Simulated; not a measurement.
# Y2SOF2 (built on the sites of a database entry of YSF): phonon inputs changed

Which inputs matter for the phonons of Y2SOF2 (built on the sites of a database entry of YSF), and which break the run?

Program: an electronic-structure code. Level of theory: DFT PBEsol, scalar-relativistic, plane waves, PAW. Results are calculated unless marked as measured.

The structure was built from a prototype and need not be the compound's stable phase.

### 1. The structure

It takes space group P4mm (No. 99, tetragonal). The conventional cell has a = 3.465 Å, b = 3.465 Å, c = 7.101 Å, α = 90.00°, β = 90.00°, γ = 90.00°. Nearest to Y lie 4 F at 2.27 Å and 4 S at 2.70 Å. Nearest to Y lie 4 F at 2.46 Å and 4 O at 2.48 Å and 1 S at 2.74 Å. O has 4 Y at 2.48 Å nearest. Nearest to S lie 5 Y at 2.70 to 2.74 Å. Nearest to F lie 4 Y at 2.27 to 2.46 Å. Farther neighbours and most contacts between anions are not listed.

Coordinates:

```cif
data_structure
_symmetry_space_group_name_H-M 'P4mm'
_symmetry_Int_Tables_number 99
_cell_length_a 3.4652
_cell_length_b 3.4652
_cell_length_c 7.1008
_cell_angle_alpha 90.000
_cell_angle_beta 90.000
_cell_angle_gamma 90.000
_cell_volume 85.26
loop_
_atom_site_label
_atom_site_type_symbol
_atom_site_symmetry_multiplicity
_atom_site_Wyckoff_symbol
_atom_site_fract_x
_atom_site_fract_y
_atom_site_fract_z
_atom_site_occupancy
Y1 Y 1 a 0.00000 0.00000 0.20227 1
Y2 Y 1 b 0.50000 0.50000 0.74879 1
O1 O 1 a 0.00000 0.00000 0.69510 1
S1 S 1 b 0.50000 0.50000 0.36312 1
F1 F 2 c 0.00000 0.50000 0.99536 1
```

### 2. Zone-centre response

The cell comes from relaxations at this level that are not shown. The zone centre comes first: it holds the modes that light can see, as far as symmetry allows. The response to a homogeneous field gives the Born charges and the dielectric tensor.

Contents of input.yaml:

```yaml
crystal:
  lattice:
    - [3.4651963628, 0.0, 0.0]
    - [0.0, 3.4651963628, 0.0]
    - [0.0, 0.0, 7.1008233715]
  atoms:
    - { symbol: "Y", position: [0.0, 0.5, 0.2022743338] }
    - { symbol: "Y", position: [0.5, 0.0, 0.7487887792] }
    - { symbol: O, position: [0.0, 0.5, 0.6950974598] }
    - { symbol: S, position: [0.5, 0.0, 0.3631213668] }
    - { symbol: F, position: [0.0, 0.0, -0.0046409698] }
    - { symbol: F, position: [0.5, 0.5, -0.0046409698] }
kpoints:
  mp_grid: { grid: [8, 8, 4] }
hamiltonian:
  xc: pbesol
scf:
  occupations: { method: fixed }
output:
  eigenvalues: true
phonons:
  method: dfpt
  dielectric: true
  rigid_motions: translations
```

Command:

```console
> dft run input.yaml --threads 8 --pin off --max-ram 14336MiB --backend cpu --events-out ev --progress --plain --runs-dir out
```

Numbers of over 12 decimals in the logs are rounded to 6 here.

Output:

```text
Engine: dft, aarch64-unknown-linux-gnu
Pseudopotentials: kind: paw
Pseudopotential: Y, paw, valence charge 11, recommended cutoff 420 eV (normal), Y.paw
Pseudopotential: O, paw, valence charge 6, recommended cutoff 420 eV (normal), O.paw
Pseudopotential: S, paw, valence charge 6, recommended cutoff 420 eV (normal), S.paw
Pseudopotential: F, paw, valence charge 7, recommended cutoff 420 eV (normal), F.paw
Functional definition: PBEsol
  exchange = pbesol_x
  correlation = pbesol_c
Crystal: 6 atoms, lattice volume = 85.264 Å³
Basis set: ecut = 420 eV, 1643 PW (Γ), exchange–correlation on 48×48×96 points (8 copies of the dense FFT grid, shifted against one another)
Bands: 30, of which v1, the nominal top of the filled ones, is band 24 counted from 1 (23 counted from 0)
Symmetry: 8 space group operations
k-points: 132 of 256 (irreducible under 1 space group operation, time reversal used)
Non-local potential: Y, projectors of the file, l = 0: 3, l = 1: 2, l = 2: 2, l = 3: 1
Non-local potential: O, projectors of the file, l = 0: 2, l = 1: 2, l = 2: 1
Non-local potential: S, projectors of the file, l = 0: 2, l = 1: 2, l = 2: 2
Non-local potential: F, projectors of the file, l = 0: 2, l = 1: 2, l = 2: 1
PAW form: soft (Blöchl's): semilocal exchange-correlation on the pseudo side does not see the compensation charge
PAW frozen core: Y, regenerated for the run's functional, and the local potential with it (the file was generated under x = pbe(κ = 0.804, μ = 0.219515), c = pbe(β = 0.066725))
PAW frozen core: O, regenerated for the run's functional, and the local potential with it (the file was generated under x = pbe(κ = 0.804, μ = 0.219515), c = pbe(β = 0.066725))
PAW frozen core: S, regenerated for the run's functional, and the local potential with it (the file was generated under x = pbe(κ = 0.804, μ = 0.219515), c = pbe(β = 0.066725))
PAW frozen core: F, regenerated for the run's functional, and the local potential with it (the file was generated under x = pbe(κ = 0.804, μ = 0.219515), c = pbe(β = 0.066725))
PAW one-centre angular grid: Y, 590 points (default); XC on 64 Gauss nodes
PAW one-centre angular grid: O, 110 points (default); XC on 64 Gauss nodes
PAW one-centre angular grid: S, 110 points (default); XC on 64 Gauss nodes
PAW one-centre angular grid: F, 110 points (default); XC on 64 Gauss nodes
Initial density: superposition of atomic densities (neutral atoms: chi_scale 0, normalization atom), corrected by the library's trained network
Initial wavefunctions: pseudopotential atomic-orbital guess
Functional: x = pbesol(κ = 0.804, μ = 0.123457), c = pbesol(β = 0.046)
SCF iter   1: F=—  HF=-10648.352830 eV  |F-HF|=—  |Δ(HF+E_count)|=         —  Δρ=1.57e-2  dr2=1.69e-1  ethr=1.77e-3  ⟨swp⟩=5.0  Hψ=15404  notcnv=0  defer=494
preconditioner: auto → none  [insulator: Δε(μ)=1.627 eV  Ē_g=15.981 eV  n_scr=16 (ndim 8)  ℏωp=26.7 eV  f_vac=0.000  ε∞_Penn≈3.8]
SCF iter   2: F=—  HF=-10648.344364 eV  |F-HF|=—  |Δ(HF+E_count)|=   8.47e-3  Δρ=1.31e-2  dr2=1.37e-1  ethr=3.52e-4  ⟨swp⟩=2.1  Hψ=8116  notcnv=0  defer=522
SCF iter   3: F=—  HF=-10648.314147 eV  |F-HF|=—  |Δ(HF+E_count)|=   3.02e-2  Δρ=2.13e-3  dr2=3.03e-3  ethr=2.86e-4  ⟨swp⟩=2.0  Hψ=5886  notcnv=0  defer=519
SCF iter   4: F=—  HF=-10648.314031 eV  |F-HF|=—  |Δ(HF+E_count)|=   1.16e-4  Δρ=9.17e-4  dr2=3.79e-4  ethr=6.31e-6  ⟨swp⟩=2.0  Hψ=6877  notcnv=0  defer=528
SCF iter   5: F=—  HF=-10648.314253 eV  |F-HF|=—  |Δ(HF+E_count)|=   2.23e-4  Δρ=3.42e-4  dr2=8.41e-5  ethr=7.89e-7  ⟨swp⟩=2.8  Hψ=6810  notcnv=0  defer=528
SCF iter   6: F=—  HF=-10648.314266 eV  |F-HF|=—  |Δ(HF+E_count)|=   1.29e-5  Δρ=1.11e-4  dr2=5.62e-6  ethr=1.75e-7  ⟨swp⟩=2.0  Hψ=5345  notcnv=0  defer=195
SCF iter   7: F=—  HF=-10648.314269 eV  |F-HF|=—  |Δ(HF+E_count)|=   2.68e-6  Δρ=3.17e-5  dr2=1.35e-6  ethr=1.17e-8  ⟨swp⟩=2.0  Hψ=6532  notcnv=0  defer=194
SCF iter   8: F=—  HF=-10648.314267 eV  |F-HF|=—  |Δ(HF+E_count)|=   1.60e-6  Δρ=1.06e-5  dr2=3.64e-8  ethr=2.81e-9  ⟨swp⟩=2.0  Hψ=5264  notcnv=0  defer=194
SCF iter   9: F=—  HF=-10648.314267 eV  |F-HF|=—  |Δ(HF+E_count)|=   2.33e-8  Δρ=3.16e-6  dr2=4.37e-9  ethr=7.58e-11  ⟨swp⟩=2.2  Hψ=5890  notcnv=0  defer=194
SCF iter  10: F=-10648.314267 eV  HF=-10648.314267 eV  |F-HF|=3.46e-11  |Δ(HF+E_count)|=   1.82e-9  Δρ=3.47e-7  dr2=3.93e-11  ethr=1.00e-12  ⟨swp⟩=11.4  Hψ=25611  notcnv=0
SCF 1 converged in 10 iterations: F = -10648.314267 eV  dr2 = 3.93e-11
  greatest PAW one-centre occupation: 0.993 electrons in one spin orbital (limit 2), on the Y atom at site 0 (counted from 0), in its partial waves of l = 0
DFPT response loops at Γ: preconditioner auto → Resta (q_TF=auto, 2.479 Å⁻¹)  ε∞=5.7 (no band partly filled); β = 1.00, the filter's whole step (`scf.mixing.beta` (0.50) is not read by the response loops at its default; to damp them type it under 1.00, their step now; it binds the ground state too); Broyden in place of MSR1
── the response to a field inside a basis, on 10×10×6 k-points: an SCF that follows is theirs, and a resumed run solves both again ──
Bands: 25, of which v1, the nominal top of the filled ones, is band 24 counted from 1 (23 counted from 0)
k-points: 45 of 600 (time reversal used)
Initial density: handed on by an earlier stage of this run
Initial wavefunctions: pseudopotential atomic-orbital guess (no wavefunctions were taken with the density)
Eigensolver: Dense (45 Hₖ)
SCF iter   1: F=—  HF=-10648.300618 eV  |F-HF|=—  |Δ(HF+E_count)|=         —  Δρ=4.80e-4  dr2=4.00e-5  ethr=1.00e-1
preconditioner: auto → none  [insulator: Δε(μ)=2.066 eV  Ē_g=14.698 eV  n_scr=16 (ndim 8)  ℏωp=26.7 eV  f_vac=0.000  ε∞_Penn≈4.3]
SCF iter   2: F=—  HF=-10648.300615 eV  |F-HF|=—  |Δ(HF+E_count)|=   2.66e-6  Δρ=1.99e-4  dr2=2.15e-5  ethr=8.34e-8
SCF iter   3: F=—  HF=-10648.300615 eV  |F-HF|=—  |Δ(HF+E_count)|=   4.49e-7  Δρ=1.44e-4  dr2=8.40e-6  ethr=4.47e-8
SCF iter   4: F=—  HF=-10648.300614 eV  |F-HF|=—  |Δ(HF+E_count)|=   8.56e-7  Δρ=5.04e-5  dr2=1.72e-6  ethr=1.75e-8
SCF iter   5: F=-10648.300614 eV  HF=-10648.300614 eV  |F-HF|=1.18e-8  |Δ(HF+E_count)|=   2.76e-7  Δρ=9.10e-6  dr2=4.24e-8  ethr=3.59e-9
SCF 1 converged in 5 iterations: F = -10648.300614 eV  dr2 = 4.24e-8
DFPT response loops at Γ: preconditioner auto → Resta (q_TF=auto, 2.479 Å⁻¹)  ε∞=5.4 (no band partly filled); β = 1.00, the filter's whole step (`scf.mixing.beta` (0.50) is not read by the response loops at its default; to damp them type it under 1.00, their step now; it binds the ground state too); Broyden in place of MSR1
SCF converged after 10 iterations
Free energy (F): -10648.314267 eV
Harris-Foulkes:  -10648.314267 eV  (|F-HF|=3.46e-11)
Internal energy: -10648.314267 eV  (E = F + TS)
E sigma→0 (E₀):  -10648.314267 eV
Fermi energy:    9.481549 eV
--- Per-component energies (eV) ---
  E_band       = -191.150697
  E_kinetic    = 1307.846377
  E_local      = -2894.514873  (includes V_loc(G=0)·N_el)
  E_nonlocal   = 326.216432
  E_hartree    = 1068.418648
  E_xc         = -674.633787
  E_vxc        = -786.667619  (∫ρ·V_xc dr)
  E_paw        = -6670.262121  (= ΣΔE_a)
  E_vpaw       = -280.874792  (= ΣTr[D̂ρ^β])
  E_aug_tail   = 0.006426  (compensation charges beyond the density's cutoff)
  E_ewald      = -3111.871037
  E_core_change = 0.479668  (= ΣΔE_core)
  E_smearing   = -0.000000  (= −TS)
  E_closure    = 0.000000  (closes the sum)
  Σ components = -10648.314267   (vs F -10648.314267, Δ=0.00e0)
--- Band table (eV; the first three rows and the last of 132) ---
  k-point 0: bands = [... 20 lower, 8.5995, 9.3202, 9.3202, 9.4815, 11.3253, 12.9058, 13.5081, 14.6822, ... 2 higher]
  k-point 1: bands = [... 20 lower, 8.6417, 9.2771, 9.2771, 9.2933, 11.4523, 12.7193, 13.5857, 14.6908, ... 2 higher]
  k-point 2: bands = [... 20 lower, 8.6905, 9.1083, 9.2277, 9.2277, 11.6268, 12.4880, 13.6571, 14.6998, ... 2 higher]
  k-point 131: bands = [... 20 lower, 7.8686, 8.3196, 8.3196, 9.0653, 14.4308, 14.4308, 14.6755, 15.2378, ... 2 higher]
--- Phonons (Γ-DFPT): 11 representative perturbations + reference, on 132 of 256 k-points (Σ response iterations 34) ---
  k mesh reduced under 1 symmetry operation, with k and −k counted as one. Each operation leaves every solved perturbation unchanged. A smaller set is not considered because the run solves the response to a homogeneous field
  ASR residual: 3.469e-4 → 0.000e0 eV/Å²; symmetrization residual: 7.135e-6 eV/Å²
  ASR residual per site (eV/Å²): 2.48e-4 1.04e-4 1.34e-4 1.49e-4 3.47e-4 3.47e-4
  Γ frequencies (cm⁻¹): -124.43 -124.43 0.00 0.00 0.00 124.39 124.39 204.30 223.04 223.04 254.97 271.68 283.80 283.80 339.38 434.55 434.55 438.99
  ε∞ (high-frequency dielectric tensor):
        5.420978     0.000000     0.000000
        0.000000     5.420978     0.000000
        0.000000     0.000000     4.348818
  softest optical mode at Γ: -124.43 cm⁻¹; the repairs (sum rule, projections) moved no ω² at Γ by more than (2.67 cm⁻¹)²
  Born effective charges Z* (e; rows j = field, columns β = displacement):
    site 0:
         3.88373    0.00000    0.00000
         0.00000    3.88373    0.00000
        -0.00000    0.00000    3.35882
    site 1:
         4.09584    0.00000    0.00000
         0.00000    4.09584    0.00000
         0.00000    0.00000    4.01534
    site 2:
        -3.17321    0.00000   -0.00000
         0.00000   -3.17321    0.00000
        -0.00000    0.00000   -1.68705
    site 3:
        -2.27777    0.00000    0.00000
         0.00000   -2.27777    0.00000
         0.00000    0.00000   -1.44518
    site 4:
        -1.07006    0.00000   -0.00000
         0.00000   -1.45853    0.00000
        -0.00000    0.00000   -2.12097
    site 5:
        -1.45853    0.00000   -0.00000
         0.00000   -1.07006    0.00000
         0.00000    0.00000   -2.12097
  Z* charge neutrality: 5.324e-3 e pre-enforcement
  solved inside a basis spanned on kpoints, on 10×10×6 k-points, its susceptibility summed on 14×14×6: ε∞ is read to err by 1.5e-2, Z* by 2.2e-2 e (field_mesh: kpoints solves on kpoints); Z* is corrected for what the basis lacks
  optical modes at Γ without the LO–TO term, one row a degenerate level:
      ω (cm⁻¹)  modes    IR ((D/Å)²/amu)
       -124.43      2            37.1247
        124.39      2             5.8279
        204.30      1             0.0640
        223.04      2             2.7933
        254.97      1            21.6087
        271.68      1             0.0000
        283.80      2            14.4812
        339.38      1             0.3526
        434.55      2             0.7624
        438.99      1             1.6187
  optical modes at Γ + LO–TO along q̂ = [1.0000, 0.0000, 0.0000]:
      ω (cm⁻¹)  modes    IR ((D/Å)²/amu)
       -124.43      1            18.5623
         92.36      1             0.4949
        124.39      1             2.9139
        191.74      1             1.8557
        204.30      1             0.0640
        223.04      1             1.3966
        238.36      1             1.0192
        254.97      1            21.6087
        271.68      1             0.0000
[...]
optical modes at Γ + LO–TO along q̂ = [0.0000, 1.0000, 0.0000]:
      ω (cm⁻¹)  modes    IR ((D/Å)²/amu)
[...]
438.99      1             1.6187
        444.75      1             8.0588
  optical modes at Γ + LO–TO along q̂ = [0.0000, 0.0000, 1.0000]:
      ω (cm⁻¹)  modes    IR ((D/Å)²/amu)
       -124.43      2            37.1247
        124.39      2             5.8279
        204.44      1             0.0015
        223.04      2             2.7933
        271.68      1             0.0000
        283.80      2            14.4812
        337.30      1             0.1623
        403.76      1             7.1210
        434.55      2             0.7624
        481.72      1            16.3592
```

Wall time 64 s (8 threads of Arm Neoverse V2, shared host); peak memory 1.7 GiB.

In the SCF lines HF is the Harris–Foulkes energy and dr2 the Hartree energy of the density residual, in eV; the loop may stop once dr2 is under the threshold and the program's other checks hold. Hψ counts applications of the Hamiltonian.

Numbers from this step:

```
gap on the k-mesh                                       : 1.844 eV
volume per atom                                         : 14.21 Å³
sum-rule residual before enforcement                    : 3.47e-4 eV/Å²
miss of the charge sum rule                             : 0.005324 e
estimated error of the dielectric tensor                : 0.01538
estimated error of the Born charges                     : 0.02150 e
point group                                             : 4mm
highest optical mode at the zone centre (no LO-TO term) : 439.0 cm⁻¹
lowest optical zone-centre mode                         : -124.4 cm⁻¹
mean high-frequency dielectric constant                 : 5.064
largest Born charge (third of the trace)                : 4.069 e
top of the zone-centre spectrum with the field          : 481.7 cm⁻¹
```

Without the LO-TO term. Patterns of degenerate modes are one choice out of their space. Modes at Γ, with each element's share of the kinetic energy (negative means imaginary):

```csv
mode,frequency (cm⁻¹),symmetry,Y %,O %,S %,F %
1,-124.4,E,43,53,2,2
2,-124.4,E,43,53,2,2
3,0.0,acoustic,67,6,12,14
4,0.0,acoustic,67,6,12,14
5,0.0,acoustic,67,6,12,14
6,124.4,E,54,38,7,1
7,124.4,E,54,38,7,1
8,204.3,A1,82,16,1,1
9,223.0,E,5,1,14,80
10,223.0,E,5,1,14,80
11,255.0,A1,33,27,17,23
12,271.7,B1,0,0,0,100
13,283.8,E,29,1,65,5
14,283.8,E,29,1,65,5
15,339.4,A1,6,17,68,9
16,434.6,E,1,1,0,98
17,434.6,E,1,1,0,98
18,439.0,A1,11,34,2,53
```

Displacements in mode 1 (-124.4 cm⁻¹), the largest set to 1:
```
Y1   0.09  0.00  0.00
Y2  -0.37  0.01  0.00
O3   1.00 -0.02  0.00
S4   0.14  0.00  0.00
F5   0.04  0.00  0.00
F6   0.15  0.00  0.00
```

Displacements in mode 12 (271.7 cm⁻¹), the largest set to 1:
```
Y1   0.00  0.00  0.00
Y2   0.00  0.00  0.00
O3   0.00  0.00  0.00
S4   0.00  0.00  0.00
F5   0.00  0.00 -1.00
F6   0.00  0.00  1.00
```

Before it was imposed, the acoustic sum rule was missed by 3.5e-4 eV/Å² and the charge sum rule by 0.0053 e. Small misses are needed for a sound result but don't prove that mesh and cutoff are converged. The lowest optical mode is imaginary, 124.4i cm⁻¹, so the energy falls along it.

(Part 1 of 2 ends here.)

[Logs are printed without paths, hosts, clocks, repeated set-up lines and the standing remarks that a program may print on its own settings, such as how far it seeks lower states.]

[Hosts, paths, dates, database ids (printed as entryN), source tags and the programs' standing remarks are cut or masked in the printed files.]
